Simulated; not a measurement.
# CF/CF (chair bilayer): band gap by G0W0 on PBEsol, part 2 of 2

Wanted: the fundamental gap of CF/CF (chair bilayer) with a many-body correction, and what it costs.

PBEsol, then G0W0 on it, plane waves, PAW. Known limits of the many-body steps: not at the basis limit; coarse mesh for a sheet.

So far. Step 3 (The PBEsol band structure): The gap is direct, at Γ.

### 4. The quasiparticle correction

G0W0 replaces the xc potential by the self-energy, built once from these orbitals. Only a window of levels is corrected, while the sums run over the empty bands that the input names. This step takes PAW set soft_1 files.

This step: G0W0 on PBEsol, plane waves, PAW; PAW set soft_1.

File input.yaml:

```yaml
crystal:
  lattice:
    - [2.5775026077, 0.0, 0.0]
    - [-1.2887513039, 2.2321827366, 0.0]
    - [0.0, 0.0, 41.4]
  atoms:
    - { symbol: C, position: [0.3333333333, 0.6666666667, 0.4351202145] }
    - { symbol: C, position: [0.6666666667, 0.3333333333, 0.4232060469] }
    - { symbol: F, position: [0.3333333333, 0.6666666667, 0.4680480167] }
    - { symbol: F, position: [0.6666666667, 0.3333333333, 0.3902709276] }
    - { symbol: C, position: [0.0, 0.0, 0.5767939235] }
    - { symbol: C, position: [0.6666666667, 0.3333333333, 0.5648797489] }
    - { symbol: F, position: [0.0, 0.0, 0.6097290724] }
    - { symbol: F, position: [0.6666666667, 0.3333333333, 0.5319521638] }
  periodic: [true, true, false]
kpoints:
  mp_grid: { grid: [6, 6, 1] }
hamiltonian:
  xc: pbesol
  pseudopotentials: { kind: paw, paw: { folder: soft_1 }, xc_functional: pbe }
scf:
  occupations: { method: fixed }
  convergence: { dr2_threshold: 1.0e-10 }
gw:
  n_empty_bands: 220
  ecut_chi: 55.0
  qp_bands: [v2, c2]
  qp_kpoints: band_edges
  screening: { model: contour_deformation }
```

On the command line:

```sh
> dft run input.yaml --threads 4 --pin off --max-ram 17510MiB --backend cpu --events-out ev --progress --plain --runs-dir out
```

Numbers of over 12 decimals in the logs are rounded to 6 here.

Log:

```text
[...]
Crystal: 8 atoms, lattice volume = 238.193 Å³
Basis set: ecut = 420 eV, 4765 PW (Γ)
Bands: 30, of which v1, the nominal top of the filled ones, is band 22 counted from 1 (21 counted from 0)
Symmetry: 6 space group operations
[...]
k-points: 7 of 36 (time reversal used)
[...]
SCF iter   1: F=—  HF=-4186.006188 eV  |F-HF|=—  |Δ(HF+E_count)|=         —  Δρ=6.63e-2  dr2=4.54e0  ethr=3.10e-3  ⟨swp⟩=6.3  Hψ=1149  notcnv=0  defer=40
[...]
SCF iter  11: F=-4184.542923 eV  HF=-4184.542923 eV  |F-HF|=1.18e-11  |Δ(HF+E_count)|=  4.64e-11  Δρ=2.16e-7  dr2=7.30e-11  ethr=1.00e-12  ⟨swp⟩=20.0  Hψ=1378  notcnv=0
SCF 1 converged in 11 iterations: F = -4184.542923 eV  dr2 = 7.30e-11
[...]
G₀W₀ screening: q 1/7
[... further progress lines ...]
SCF converged after 11 iterations
Free energy (F): -4184.542923 eV
[...]
Internal energy: -4184.542923 eV  (E = F + TS)
E sigma→0 (E₀):  -4184.542923 eV
Fermi energy:    -7.568251 eV
[...]
--- Band table (eV; the first three rows and the last of 7) ---
  k-point 0: bands = [... 18 lower, -7.5759, -7.5759, -7.5683, -7.5683, -4.6154, -4.3300, -0.1938, -0.1849, ... 4 higher]
  k-point 1: bands = [... 18 lower, -9.0618, -9.0463, -8.1340, -8.1200, -3.5091, -3.2691, 0.0119 (0.0119°), 0.0893 (0.0893°), ... 4 higher]
  k-point 2: bands = [... 18 lower, -11.0713, -11.0103, -8.8267, -8.8020, -2.5181, -2.4592, 0.6434, 0.7877, ... 4 higher]
  k-point 6: bands = [... 18 lower, -11.3861, -11.3440, -10.7230, -10.7218, 1.3849, 1.4121, 1.4163, 1.4458, ... 4 higher]
  ° read free of the cell's end (the report's vacuum.weakly_bound_levels)
  °? not known for the slab's own: over its row's bound_up_to_ev there, or no deeper under its free states than its continued_xc_part_ev in size
--- G₀W₀: contour deformation, 6 samples at zero and on the imaginary axis and 2 off it, 36 q-points, 220 empty bands' worth ---
  eigenvalues of the whole cell's RPA ε∞ on this k-mesh (on a slab, of 1 + 4πα/V) = 1.1629, 1.6220, 1.6220; static W/v taken at q = 0 is 0.692204
  gw.qp_kpoints: band_edges: 4 of 7 stored k-points solved, in 1 pass; an edge of the gap read off the rows below is read off those points alone
    valence top: of the k-points left out ik 4 came nearest to being solved in a further pass, in band 22 (counted from 1, as in the quasiparticle table): it holds the edge there only if its correction is more favourable than any solved in that band by at least 1.594 eV; those differ by 0.648 eV
    conduction bottom: of the k-points left out ik 4 came nearest to being solved in a further pass, in band 23 (counted from 1, as in the quasiparticle table): it holds the edge there only if its correction is more favourable than any solved in that band by at least 2.572 eV; those differ by 0.148 eV
    ik  band        ε_KS         Σx   Σc(E_QP)       V_xc       Z   E_QP_lin       E_QP  E_QP is
     0    21     -7.5683   -25.6118     3.3426   -21.0445  0.8321    -8.8061    -8.7930  root
     0    22     -7.5683   -25.6118     3.3426   -21.0445  0.8321    -8.8061    -8.7930  root
     0    23     -4.6154   -11.0779    -3.5868   -16.7523  0.8513    -2.4851    -2.5278  root
     0    24     -4.3300   -11.5534    -3.6249   -17.3762  0.8480    -2.0798    -2.1321  root
     1    21     -8.1340   -26.8738     3.7699   -21.6362  0.8276    -9.6227    -9.6016  root
     1    22     -8.1200   -26.9258     3.7764   -21.6814  0.8276    -9.6091    -9.5881  root
     1    23     -3.5091   -11.4793    -3.7061   -17.4044  0.8464    -1.2350    -1.2900  root
     1    24     -3.2691   -11.7838    -3.7619   -17.8587  0.8436    -0.8897    -0.9561  root
     2    21     -8.8267   -28.5007     4.3503   -22.3758  0.8216   -10.6371   -10.6013  root
     2    22     -8.8020   -28.5760     4.3580   -22.4442  0.8217   -10.6113   -10.5757  root
     2    23     -2.5181   -10.3792    -3.9597   -16.5742  0.8435    -0.2242    -0.2828  root
     2    24     -2.4592   -10.3763    -3.9749   -16.6004  0.8430    -0.1496    -0.2100  root
     3    21     -9.0785   -28.9931     4.5438   -22.5745  0.8196   -10.9952   -10.9533  root
     3    22     -9.0494   -29.0755     4.5514   -22.6514  0.8196   -10.9638   -10.9222  root
     3    23     -2.2367    -8.8776    -4.1039   -15.1060  0.8456    -0.0619    -0.1122  root
     3    24     -2.2142    -8.8934    -4.1051   -15.1234  0.8454    -0.0387    -0.0893  root
```

Run time: 43 s. Hardware: 4 threads of Arm Neoverse V2, shared host; peak memory 1.7 GiB.

Numbers from this step:

| Property | Result |
| --- | --- |
| bands summed | 242 |
| plane waves in the screening matrix | 249 |
| q-points in the mesh | 36 |
| G0W0 gap on the mesh | 6.265 eV |
| k of the valence top | 0, 0, 0 |
| k of the conduction bottom | 0, 0, 0 |
| starting gap on the mesh | 2.953 eV |
| Z at the valence top | 0.8321 |
| Z at the conduction bottom | 0.8513 |
| least direct G0W0 gap on the computed points | 6.265 eV |

The gap on the mesh goes from 2.95 eV to 6.27 eV, a correction of +3.31 eV. Between the two edge states, bare exchange in place of the xc potential would open the gap by 10.24 eV, and correlation takes back 6.93 eV.

Limits: finite bands, cutoff and mesh; coarse mesh for a sheet. v1 is the top filled band, c1 the lowest empty one. Levels before and after the correction, in eV, zero at the valence-band top of each column:

```
           conduction bottom  valence top
Kohn-Sham               2.95         0.00
     G0W0               6.27         0.00
```

```
             level  occupation  energy (eV)
Kohn-Sham  Γ v2-v1           2        0.000
Kohn-Sham     Γ c1           0        2.953
Kohn-Sham     Γ c2           0        3.238
     G0W0  Γ v2-v1           2        0.000
     G0W0     Γ c1           0        6.265
     G0W0     Γ c2           0        6.661
```

The parts of the quasiparticle energy at the two band edges (eV; QP = start + Σx + Σc − Vxc):

```
 run               edge  start      Σx     Σc     Vxc     Z     QP
G0W0        valence top  -7.57  -25.61   3.34  -21.04  0.83  -8.79
G0W0  conduction bottom  -4.62  -11.08  -3.59  -16.75  0.85  -2.53
```

### 5. Results

| Item | Value |
| --- | --- |
| PBEsol gap | 2.95 eV, direct |
| G0W0 gap on the mesh | 6.27 eV, from k = Γ to k = Γ |
| GW settings | 6×6×1 mesh, 220 empty bands, screening to 55 eV, PAW set soft_1 files |
| known limits | not at the basis limit; coarse mesh for a sheet |

G0W0 changes the gap by +3.31 eV, from 2.95 eV to 6.27 eV on the mesh: the valence edge shifts by −1.22 eV and the conduction edge by +2.09 eV on the run's own scale; in a sheet such absolute shifts are far from their band limit. Z is 0.83 and 0.85 at the edges, as usual for well-defined quasiparticles. The GW step took 43 s, about 9.4 times the 4.6 s of the PBEsol step. The run is at finite bands, cutoff and mesh; with a second rung (110 bands and 30 eV gave 6.64 eV, 242 bands and 55 eV 6.27 eV), a line in one over the bands estimates the limit at 5.96 eV on this mesh. The mesh in the plane is coarse for a sheet; gap and any exciton binding can still move on denser ones.

[Paths, hosts, dates, memory and timing lines, banners, echoed tables and standing remarks are left out of the program output.]

[Logs are printed without paths, hosts, clocks, repeated set-up lines and the standing remarks that a program may print on its own settings, such as how far it seeks lower states.]

[Runs of the session that timed out or met a known fault of the program may be left out.]

[Cells called generated may have been cut or substituted from an entry of the Crystallography Open Database or the Materials Project.]

[Hosts, paths, dates, database ids (printed as entryN), source tags and the programs' standing remarks are cut or masked in the printed files.]
